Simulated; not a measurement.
Computed results, one entry a study.

### C(111) slab, H on the bottom face (208 atoms): cheaper and dearer calculations compared

The cell holds 208 atoms: 192 C and 16 H. Cell: a = 10.089 Å, b = 10.089 Å, c = 21.902 Å, α = 90.0°, β = 90.0°, γ = 120.0°. It derives from C (diamond-structure). diamond-structure C (a = 3.567 A), (111) slab of 12 atomic planes, 4 x 4 surface cells, H on the broken bonds of the bottom face, 10 A of vacuum; displaced by a Gaussian of 0.02 A. Regions: slab, 192 atoms (192 C); hydrogen, 16 atoms (16 H). Vacuum lies along c.

```
method                      : Kohn-Sham DFT, PBE+D3(BJ), PAW (set soft_2), plane waves (and 2 further levels or steps)
program                     : unnamed code
settings of one run         : cutoff 420 eV, 2×2×1 k-mesh, Gaussian occupations, smearing width 0.025 eV, threads 8, repeats 1×1×1
cost                        : 6 runs, 42 min in all on 8 threads of Arm Neoverse V2, shared host (the runs of this entry)
notes                       : The program’s warnings: slots ram shed and xc potential rough in thin density. At 208 atoms the run with support functions high takes roughly 3.4 times the time of plane waves (whose run also made extra analyses, so the like-for-like ratio is larger), in 42 SCF cycles against 26. In the reference run: 22 levels are partly filled, by over 2 % (on the run’s k-points): no clear gap opens at this level. Levels of broken or missing bonds inside a gap of the host would look the same. The geometry was built by rule, was displaced at random and isn’t relaxed at this level: [rest of the remark cut]
free energy per atom        : -232.7076 eV/atom
r.m.s. force component      : 1.334 eV/Å
wall time of the 6 DFT runs : 42 min
```

Tightening the reference moves its forces by 0.12 % with a cutoff of 500 eV and 1.3 % with cutting off the images along the normal, so it isn't converged in the treatment of images. No finished run tests a denser k-mesh on its own, so convergence there is open, and in a cell without a clear gap sampling can be the largest error. Of the other numerical variants, support functions high (0.14 %) stays within 1 % of the reference; Γ point alone (4.9 %) lies over 1 %. The change to functional r2SCAN+D3(BJ) (500 eV) moves the forces by 82 meV/Å r.m.s. (6.1 %).

[Logs are printed without paths, hosts, clocks, repeated set-up lines and the standing remarks that a program may print on its own settings, such as how far it seeks lower states.]

[Hosts, paths, dates, database ids (printed as entryN), source tags and the programs' standing remarks are cut or masked in the printed files.]
